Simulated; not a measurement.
## The stack of 1T-HfS2 under 2H-NbSeTe, upper layer turned by 180° between two gates

How do the bands of the stack of 1T-HfS2 under 2H-NbSeTe, upper layer turned by 180° follow a displacement field between two gates?

Calculated with an electronic-structure code; plane-wave DFT, PBEsol-D3(BJ), built-in PAW, in the first sound run; inputs show where later runs differ.

**1. Set-up**

The cell holds 6 atoms: 2 S, 1 Hf, 1 Te, 1 Nb and 1 Se. Cell: a = 3.663 Å, b = 3.663 Å, c = 50.953 Å, α = 90.0°, β = 90.0°, γ = 120.0°. Regions: layer 1: 1T-HfS2, 3 atoms (2 S and 1 Hf); layer 2: 2H-NbSeTe, 3 atoms (1 Te, 1 Nb and 1 Se). Vacuum lies along c.

**2. Relaxing the slab**

The starting cell is a guess, so the in-plane lattice and the atoms are relaxed first, with the slab cut off from its images along the normal.

File input.yaml:

```yaml
crystal:
  lattice:
    - [3.662716, 0.0, 0.0]
    - [-1.831358, 3.1720051028, 0.0]
    - [0.0, 0.0, 50.9526572022]
  atoms:
    - { symbol: S, position: [0.6666666667, 0.3333333333, 0.4023342673] }
    - { symbol: Hf, position: [0.0, 0.0, 0.4338552847] }
    - { symbol: S, position: [0.3333333333, 0.6666666667, 0.4653763021] }
    - { symbol: Te, position: [0.0, 0.0, 0.5271983968] }
    - { symbol: Nb, position: [0.3333333333, 0.6666666667, 0.5651732103], spin: 1.0 }
    - { symbol: Se, position: [0.0, 0.0, 0.5976657327] }
  periodic: [true, true, false]
magnetization:
  spin_polarized: true
kpoints:
  mp_grid: { grid: [12, 12, 1] }
hamiltonian:
  xc: pbesol
  dispersion: d3bj
scf:
  occupations: { method: fermi_dirac, width: 0.05 }
  convergence: { dr2_threshold: 1.0e-09 }
relax:
  f_tol: 0.004
  max_steps: 90
  cell: {}
output:
  write_potential: true
  write_density: true
  volumetric_format: npy
```

Run with:

```console
> dft run input.yaml --threads 4 --pin off --max-ram 12288MiB --backend cpu --events-out ev --progress --plain --runs-dir out
```

Numbers of over 12 decimals in the logs are rounded to 6 here.

The program printed:

```text
Warning: relax.cell: scf.convergence.dr2_threshold = 1e-9 eV is looser than the 1.50712671531e-10 eV advised for a relaxation that steers and ends on the stress (1e-10 eV for each atom of the cell: 6, times the square of relax.cell.stress_2d_tol = 0.05 N/m over 20.0 Å (the atoms' height at the walk's start and 5 Å past either face), 2.506e-2 GPa, over a crystal's default 0.05). What an SCF threshold leaves in a stress goes as its square root, and in the free energy as the threshold itself, and one threshold admits the most on a small cell: [figures from the program's tests cut] Set scf.convergence.dr2_threshold to 1.50712671531e-10 eV or tighter. [rest of the remark cut]
Engine: dft, aarch64-unknown-linux-gnu
Pseudopotentials: kind: paw
Pseudopotential: S, paw, valence charge 6, recommended cutoff 420 eV (normal), S.paw
Pseudopotential: Hf, paw, valence charge 26, recommended cutoff 420 eV (normal), Hf.paw
Pseudopotential: Te, paw, valence charge 16, recommended cutoff 420 eV (normal), Te.paw
Pseudopotential: Nb, paw, valence charge 13, recommended cutoff 420 eV (normal), Nb.paw
Pseudopotential: Se, paw, valence charge 16, recommended cutoff 420 eV (normal), Se.paw
Functional definition: PBEsol
  exchange = pbesol_x
  correlation = pbesol_c
Crystal: 6 atoms, lattice volume = 591.976 Å³
Basis set: ecut = 420 eV, 11463 PW (Γ), exchange–correlation on 50×50×720 points (8 copies of the dense FFT grid, shifted against one another)
Bands: 51, of which v1, the nominal top of the filled ones, is band 42 counted from 1 (41 counted from 0)
Symmetry: 6 space group operations
Space group: P3m1 (ITA 156), of the structure as read, at distance tolerance 8.4e-5 Å
Magnetic group: BNS 156.49 (UNI 1279), of the structure as read, at distance tolerance 8.4e-5 Å
k-points: 19 of 144 (time reversal used)
Non-local potential: S, projectors of the file, l = 0: 2, l = 1: 2, l = 2: 2
Non-local potential: Hf, projectors of the file, l = 0: 3, l = 1: 2, l = 2: 2, l = 3: 3
Non-local potential: Te, projectors of the file, l = 0: 2, l = 1: 2, l = 2: 2, l = 3: 2
Non-local potential: Nb, projectors of the file, l = 0: 3, l = 1: 2, l = 2: 2, l = 3: 1
Non-local potential: Se, projectors of the file, l = 0: 2, l = 1: 2, l = 2: 3, l = 3: 1
PAW form: soft (Blöchl's): semilocal exchange-correlation on the pseudo side does not see the compensation charge
PAW frozen core: S, regenerated for the run's functional, and the local potential with it (the file was generated under x = pbe(κ = 0.804, μ = 0.219515), c = pbe(β = 0.066725))
PAW frozen core: Hf, regenerated for the run's functional, and the local potential with it (the file was generated under x = pbe(κ = 0.804, μ = 0.219515), c = pbe(β = 0.066725))
PAW frozen core: Te, regenerated for the run's functional, and the local potential with it (the file was generated under x = pbe(κ = 0.804, μ = 0.219515), c = pbe(β = 0.066725))
PAW frozen core: Nb, regenerated for the run's functional, and the local potential with it (the file was generated under x = pbe(κ = 0.804, μ = 0.219515), c = pbe(β = 0.066725))
PAW frozen core: Se, regenerated for the run's functional, and the local potential with it (the file was generated under x = pbe(κ = 0.804, μ = 0.219515), c = pbe(β = 0.066725))
PAW one-centre angular grid: S, 110 points (default); XC on 64 Gauss nodes
PAW one-centre angular grid: Hf, 590 points (default); XC on 64 Gauss nodes
PAW one-centre angular grid: Te, 590 points (default); XC on 64 Gauss nodes
PAW one-centre angular grid: Nb, 590 points (default); XC on 64 Gauss nodes
PAW one-centre angular grid: Se, 590 points (default); XC on 64 Gauss nodes
Starting moments: Σ|m| = 1 μB on 1 of 6 sites
Initial wavefunctions: pseudopotential atomic-orbital guess
Functional: x = pbesol(κ = 0.804, μ = 0.123457), c = pbesol(β = 0.046)
SCF iter   1: F=—  HF=-34198.024359 eV  |F-HF|=—  |Δ(HF+E_count)|=         —  Δρ=1.32e-2 (↑1.32e-2 ↓1.18e-2)  dr2=6.43e0  dr2_m=2.21e-2  M=0.750 μB ∫|m|=0.868 μB  β_m=0.30  ethr=3.10e-3  ⟨swp⟩=13.9  Hψ=11378  notcnv=0  defer=7
Mixer restart at iter 1: flushing history
preconditioner: auto → LDOS  [metal: Δε(μ)=0.029 eV  Ē_g=9.979 eV  σ=0.050 eV  W_gap=0.14  n_scr=30 (ndim 8)  ℏωp=10.5 eV  f_vac=0.732  D(μ)=1.78/eV (n_scr^D=10)]
spin=Collinear: LDOS preconditioning applied to the charge; magnetization (m = ρ↑ − ρ↓) channel mixes plain (no charge-response kernel on spin).
SCF iter   2: F=—  HF=-34196.900883 eV  |F-HF|=—  |Δ(HF+E_count)|=    1.12e0  Δρ=7.40e-3 (↑7.40e-3 ↓6.57e-3)  dr2=2.13e0  dr2_m=1.03e-2  M=0.740 μB ∫|m|=0.858 μB  β_m=0.35  ethr=3.10e-3  ⟨swp⟩=4.5  Hψ=4421  notcnv=0  defer=96
SCF iter   3: F=—  HF=-34196.744836 eV  |F-HF|=—  |Δ(HF+E_count)|=   1.56e-1  Δρ=4.47e-3 (↑4.47e-3 ↓4.12e-3)  dr2=5.31e-1  dr2_m=4.69e-3  M=0.738 μB ∫|m|=0.850 μB  β_m=0.52  ethr=2.57e-3  ⟨swp⟩=2.5  Hψ=2619  notcnv=0  defer=95
SCF iter   4: F=—  HF=-34196.783215 eV  |F-HF|=—  |Δ(HF+E_count)|=   3.84e-2  Δρ=1.32e-3 (↑1.30e-3 ↓1.32e-3)  dr2=2.49e-2  dr2_m=6.68e-4  M=0.706 μB ∫|m|=0.794 μB  β_m=0.66  ethr=6.39e-4  ⟨swp⟩=4.2  Hψ=4326  notcnv=0  defer=88
SCF iter   5: F=—  HF=-34196.792980 eV  |F-HF|=—  |Δ(HF+E_count)|=         —  Δρ=8.84e-4 (↑8.84e-4 ↓6.58e-4)  dr2=7.52e-3  dr2_m=2.31e-3  M=0.619 μB ∫|m|=0.677 μB  β_m=0.66  ethr=3.00e-5  ⟨swp⟩=3.4  Hψ=4950  notcnv=0  defer=84
SCF iter   6: F=—  HF=-34196.791854 eV  |F-HF|=—  |Δ(HF+E_count)|=   1.13e-3  Δρ=4.92e-4 (↑4.76e-4 ↓4.92e-4)  dr2=1.03e-2  dr2_m=8.31e-4  M=0.591 μB ∫|m|=0.638 μB  β_m=0.56  ethr=9.06e-6  ⟨swp⟩=3.2  Hψ=4689  notcnv=0  defer=81
SCF iter   7: F=—  HF=-34196.790605 eV  |F-HF|=—  |Δ(HF+E_count)|=   1.25e-3  Δρ=3.63e-4 (↑3.24e-4 ↓3.63e-4)  dr2=1.13e-3  dr2_m=5.54e-4  M=0.576 μB ∫|m|=0.619 μB  β_m=0.69  ethr=9.06e-6  ⟨swp⟩=2.4  Hψ=2975  notcnv=0  defer=81
SCF iter   8: F=—  HF=-34196.790744 eV  |F-HF|=—  |Δ(HF+E_count)|=   1.39e-4  Δρ=2.54e-4 (↑2.54e-4 ↓2.47e-4)  dr2=7.82e-4  dr2_m=2.95e-4  M=0.553 μB ∫|m|=0.590 μB  β_m=0.66  ethr=1.37e-6  ⟨swp⟩=3.0  Hψ=4403  notcnv=0  defer=81
SCF iter   9: F=—  HF=-34196.790865 eV  |F-HF|=—  |Δ(HF+E_count)|=   1.21e-4  Δρ=1.34e-4 (↑1.34e-4 ↓1.29e-4)  dr2=1.10e-4  dr2_m=8.40e-5  M=0.515 μB ∫|m|=0.545 μB  β_m=0.63  ethr=9.42e-7  ⟨swp⟩=2.7  Hψ=3364  notcnv=0  defer=81
SCF iter  10: F=—  HF=-34196.790967 eV  |F-HF|=—  |Δ(HF+E_count)|=   1.02e-4  Δρ=6.25e-5 (↑5.83e-5 ↓6.25e-5)  dr2=1.15e-5  dr2_m=1.87e-5  M=0.486 μB ∫|m|=0.512 μB  β_m=0.81  ethr=1.33e-7  ⟨swp⟩=3.5  Hψ=4243  notcnv=0  defer=81
[...]
relax step   7: F+E_penalty+E_count = -34197.57250358 eV  Δ(F+E_penalty+E_count) = -3.068e-7 eV  max|allowed force component| = 6.734e-4 eV/Å  Δτ_max = 0.0008 Å  P = +0.000 N/m  Ω = 546.296 Å³  energy of the carried Pulay correction = +1.395e-3 eV  fix = [c, alpha, beta]  reactions: c +0.000 N/m  (7 SCF iters, accepted)
Basis set: ecut = 420 eV, 10641 PW (Γ), exchange–correlation on 48×48×720 points (8 copies of the dense FFT grid, shifted against one another)
Initial wavefunctions: pseudopotential atomic-orbital guess (no wavefunctions were taken with the density)
iter 1 solved again at ethr=2.25e-7 eV; its pass at ethr=3.10e-3 eV (dr2=1.87e-4 eV) is discarded
SCF iter   1: F=—  HF=-34197.570976 eV  |F-HF|=—  |Δ(HF+E_count)|=         —  Δρ=1.77e-5 (↑1.77e-5 ↓1.77e-5)  dr2=1.10e-6  dr2_m=1.98e-12  M=-0.000 μB ∫|m|=0.000 μB  β_m=0.65  ethr=2.25e-7  ⟨swp⟩=6.3  Hψ=21006  notcnv=0
spin=Collinear: LDOS preconditioning applied to the charge; magnetization (m = ρ↑ − ρ↓) channel mixes plain (no charge-response kernel on spin).
SCF iter   2: F=—  HF=-34197.571030 eV  |F-HF|=—  |Δ(HF+E_count)|=   5.42e-5  Δρ=1.02e-5 (↑1.02e-5 ↓1.02e-5)  dr2=1.49e-6  dr2_m=6.16e-13  M=-0.000 μB ∫|m|=0.000 μB  β_m=0.39  ethr=1.33e-9  ⟨swp⟩=3.9  Hψ=5602  notcnv=0
SCF iter   3: F=—  HF=-34197.571029 eV  |F-HF|=—  |Δ(HF+E_count)|=   1.11e-6  Δρ=5.99e-6 (↑5.99e-6 ↓5.99e-6)  dr2=1.91e-7  dr2_m=5.64e-13  M=-0.000 μB ∫|m|=0.000 μB  β_m=0.48  ethr=1.33e-9  ⟨swp⟩=2.5  Hψ=3556  notcnv=0
SCF iter   4: F=—  HF=-34197.571029 eV  |F-HF|=—  |Δ(HF+E_count)|=   1.36e-7  Δρ=1.99e-6 (↑1.99e-6 ↓1.99e-6)  dr2=5.21e-8  dr2_m=3.53e-13  M=-0.000 μB ∫|m|=0.000 μB  β_m=0.45  ethr=2.30e-10  ⟨swp⟩=3.8  Hψ=4501  notcnv=0
SCF iter   5: F=—  HF=-34197.571029 eV  |F-HF|=—  |Δ(HF+E_count)|=   1.74e-8  Δρ=6.51e-7 (↑6.51e-7 ↓6.49e-7)  dr2=3.23e-9  dr2_m=4.63e-13  M=-0.000 μB ∫|m|=0.000 μB  β_m=0.51  ethr=6.28e-11  ⟨swp⟩=2.5  Hψ=3138  notcnv=0
SCF iter   6: F=—  HF=-34197.571029 eV  |F-HF|=—  |Δ(HF+E_count)|=   1.22e-8  Δρ=2.30e-7 (↑2.30e-7 ↓2.27e-7)  dr2=1.53e-9  dr2_m=2.43e-13  M=-0.000 μB ∫|m|=0.000 μB  β_m=0.50  ethr=3.89e-12  ⟨swp⟩=3.2  Hψ=4099  notcnv=0
SCF iter   7: F=-34197.571029 eV  HF=-34197.571029 eV  |F-HF|=1.59e-9  |Δ(HF+E_count)|=   3.18e-9  Δρ=8.30e-8 (↑8.30e-8 ↓7.91e-8)  dr2=2.64e-10  dr2_m=8.59e-14  M=-0.000 μB ∫|m|=0.000 μB  ethr=1.20e-12  ⟨swp⟩=13.9  Hψ=15572  notcnv=0
the starting moments were not kept: the SCF closed with an absolute magnetisation of 9.2e-6 μB, where they sum to 1 μB in size (1 site). That is at most 0.1 of that sum. Measured as dr2_m measures the in/out step, that magnetisation stands 1.1e-11 eV from none, at or under the dr2_threshold of 1.0e-9 eV: it is no larger than a step whose dr2_m would equal this threshold.
SCF 8 converged in 7 iterations: F = -34197.571029 eV  dr2 = 2.64e-10
relax step   8: F+E_penalty+E_count = -34197.57102887 eV  Δ(F+E_penalty+E_count) = +1.475e-3 eV  max|allowed force component| = 8.137e-4 eV/Å  Δτ_max = 0.0000 Å  P = +0.000 N/m  Ω = 546.296 Å³  fix = [c, alpha, beta]  reactions: c +0.000 N/m  stress off target by 3.53e-4 N/m on what of the cell is left free  SCF on the basis re-selected at this cell (its energy is not comparable with the rows above)  (7 SCF iters)
basis re-selected at this cell: Δ(F+E_penalty+E_count) = +1.475e-3 eV, ΔP = +0.000 N/m vs the last step (what re-selecting the basis moved, of the pressure what is left beyond the Pulay correction that the steps carried, after the strain that the cell walked since its last selection, with what the two solves' SCF thresholds leave and, on support functions, any second-order correction that the steps lacked; it is no measure of the basis error at this ecutwfc). The dense FFT grid was sized anew with the basis: this SCF ran on 24×24×360 points, the steps before it on 25×25×360, so part of this shift can come from that change (see relax.cell in the input reference). [rest of the remark cut]
WARN: The output density's exchange-correlation potential varies sharply where the density is thin. Do not read a vacuum level from v_tot or v_xc, or from such a field of the output density. On a cell that repeats whose density bears no net charge and no dipole along the vacuum's axis use v_es (v_loc + v_h of the components); under efield.dipole_correction with no amplitude use v_es + v_field, which holds any externa [...]
SCF converged after 7 iterations
Magnetization: -0.0000 μB (41.5000 up, 41.5000 down)
Absolute magnetization: 0.0000 μB (∫|ρ↑−ρ↓|, with the PAW one-centre terms)
Spin contamination: 0.0000 ħ² per cell (⟨S²⟩ above its minimum at these occupations)
Per-site moments (μB) at R_I (Å): [(7.575356003362207e-9, 1.035525), (8.778126732665245e-9, 1.035525), (7.187508716296296e-10, 1.037151), (-3.233607471618111e-7, 1.148518), (-4.5020275264438355e-6, 1.061923), (-5.380458256983688e-7, 1.061923)]
Free energy (F): -34197.571029 eV
Harris-Foulkes:  -34197.571029 eV  (|F-HF|=1.59e-9)
Internal energy: -34197.539800 eV  (E = F + TS)
E sigma→0 (E₀):  -34197.555414 eV
Entropy (-TS):   -0.031229 eV (-5.205 meV/atom)
Fermi energy:    -5.361832 eV
--- Per-component energies (eV) ---
  E_band       = -2232.415501
  E_kinetic    = 1333.069259
  E_local      = -527391.079754  (includes V_loc(G=0)·N_el)
  E_nonlocal   = -1959.421164
  E_hartree    = 262751.615364
  E_xc         = -892.747039
  E_vxc        = -857.553087  (∫ρ·V_xc dr)
  E_paw        = -17445.838034  (= ΣΔE_a)
  E_vpaw       = 1139.340484  (= ΣTr[D̂ρ^β])
  E_aug_tail   = -0.000745  (compensation charges beyond the density's cutoff)
  E_ewald      = 249405.897325
  E_disp       = -1.981975  (pairwise vdW)
  E_core_change = 2.946965  (= ΣΔE_core)
  E_smearing   = -0.031229  (= −TS)
  E_closure    = 0.000000  (closes the sum)
  Σ components = -34197.571029   (vs F -34197.571029, Δ=0.00e0)
--- Forces (eV/Å), atoms counted from 1 ---
  atom   1  S      0.00000000    -0.00000000    -0.00002510
  atom   2  Hf    -0.00000000     0.00000000    -0.00047287
  atom   3  S      0.00000000     0.00000000     0.00055569
  atom   4  Te     0.00000000    -0.00000000    -0.00051697
  atom   5  Nb    -0.00000000    -0.00000000     0.00081406
  atom   6  Se     0.00000000    -0.00000000    -0.00035280
  max |Σ_I F_I| component: 2.00e-6 eV/Å
--- 2D stress c σ (N/m, compression-positive) ---
        0.000353      -0.000000       0.000000
       -0.000000       0.000353       0.000000
        0.000000       0.000000       0.000000
  P = ½ c Tr σ = 0.0004 N/m
--- Band table (eV; the first three rows and the last of 38) ---
  k-point 0 ↑: bands = [... 38 lower, -6.1240, -5.7833, -5.7833, -4.8081, -4.1617, -4.1617, -3.5344, -2.3635, ... 5 higher]
  k-point 1 ↑: bands = [... 38 lower, -6.3584, -5.8913, -5.8014, -4.8648, -4.1528, -3.8760, -3.3617, -2.5557, ... 5 higher]
  k-point 2 ↑: bands = [... 38 lower, -6.7118, -6.0734, -5.9895, -5.1097, -4.3870, -3.3155, -3.1540, -2.6994, ... 5 higher]
  k-point 18 ↓: bands = [... 38 lower, -8.1070, -7.7647, -6.8259, -4.9682, -3.5482, -3.2337, -2.8504, -2.6594, ... 5 higher]
  the weakly bound empty levels are not read free of the cell's end (no_gap_told)
--- Relaxed structure (7 steps of the walk, 6 accepted, 1 SCFs on fresh bases) ---
  F+E_penalty+E_count = -34197.57102887 eV   max|allowed force component| = 8.137e-4 eV/Å   (the final SCF, on the basis selected at the relaxed cell)
  cell:  # Å, volume = 546.2964 Å³
    - [3.518564, 0.0, 0]
    - [-1.759282, 3.047166, 0]
    - [0, 0, 50.9526572022]
  atoms:
    - { symbol: S, position: [0.666667, 0.333333, 0.408488] }
    - { symbol: Hf, position: [-5.9542107806936195e-18, -1.8503717079240052e-17, 0.437434] }
    - { symbol: S, position: [0.333333, 0.666667, 0.466511] }
    - { symbol: Te, position: [-1.720935337830185e-17, -1.850371707924006e-17, 0.524466] }
    - { symbol: Nb, position: [0.333333, 0.666667, 0.561835] }
    - { symbol: Se, position: [-2.0888422368316678e-17, -1.850371707924006e-17, 0.592870] }
```

The job ended after 7.4 min (4 threads of Arm Neoverse V1, shared host; peak memory 1.7 GiB; 29 min of CPU time).

Step by step:

| step | energy less that of the first step (eV) | largest force component (eV/Å) | volume (Å³) |
| --- | --- | --- | --- |
| 1 | 0.0000 | 2.0543 | 591.98 |
| 2 | -0.6289 | 0.2331 | 576.22 |
| 3 | -0.7760 | 0.2396 | 547.33 |
| 4 | -0.7679 | 0.1838 | 547.15 |
| 5 | -0.7813 | 0.0192 | 546.49 |
| 6 | -0.7815 | 0.0052 | 546.18 |
| 7 | -0.7815 | 0.0007 | 546.30 |
| 8* | -0.7800 | 0.0008 | 546.30 |

Relaxation steps marked * repeat the geometry before them on a plane-wave basis chosen anew for their cell, so energy and pressure can jump there. Relaxation step 4 was tried and not accepted.

The run keeps the 6 symmetry operations that it works with, so distortions that break them were not tested.

| cell as run | before | after | change |
| --- | --- | --- | --- |
| a (Å) | 3.663 | 3.519 | -3.9 % |
| b (Å) | 3.663 | 3.519 | -3.9 % |

The atoms that moved most (Å, along periodic axes as changes of fractional coordinates times the final cell, across vacuum about the mean position):

| atom | dx | dy | dz | length |
| --- | --- | --- | --- | --- |
| S1 | 0.000 | 0.000 | 0.314 | 0.314 |
| Se6 | 0.000 | 0.000 | -0.244 | 0.244 |
| Hf2 | 0.000 | 0.000 | 0.182 | 0.182 |
| Nb5 | 0.000 | 0.000 | -0.170 | 0.170 |
| Te4 | 0.000 | 0.000 | -0.139 | 0.139 |
| S3 | 0.000 | 0.000 | 0.058 | 0.058 |

The relaxed structure:

```xyz
6
Lattice="3.5186 0.0000 0.0000 -1.7593 3.0472 0.0000 0.0000 0.0000 50.9527" Properties=species:S:1:pos:R:3
S     1.7593    1.0157   20.8136
Hf    0.0000    0.0000   22.2884
S     0.0000    2.0314   23.7700
Te    0.0000    0.0000   26.7229
Nb    0.0000    2.0314   28.6270
Se    0.0000    0.0000   30.2083
```

Numbers from this step:

```yaml
energy_at_zero_smearing: -34197.5554 eV
```

The lattice constant a goes from 3.663 to 3.519 Å.

(Continued in part 2 of 3.)

[Logs are printed without paths, hosts, clocks, repeated set-up lines and the standing remarks that a program may print on its own settings, such as how far it seeks lower states.]

[Hosts, paths, dates, database ids (printed as entryN), source tags and the programs' standing remarks are cut or masked in the printed files.]

[Maps of the electrostatic potential energy from the program leave out the sawtooth potential of an applied field or a dipole correction, so their vacuum need not be flat; planar profiles and work functions include it.]
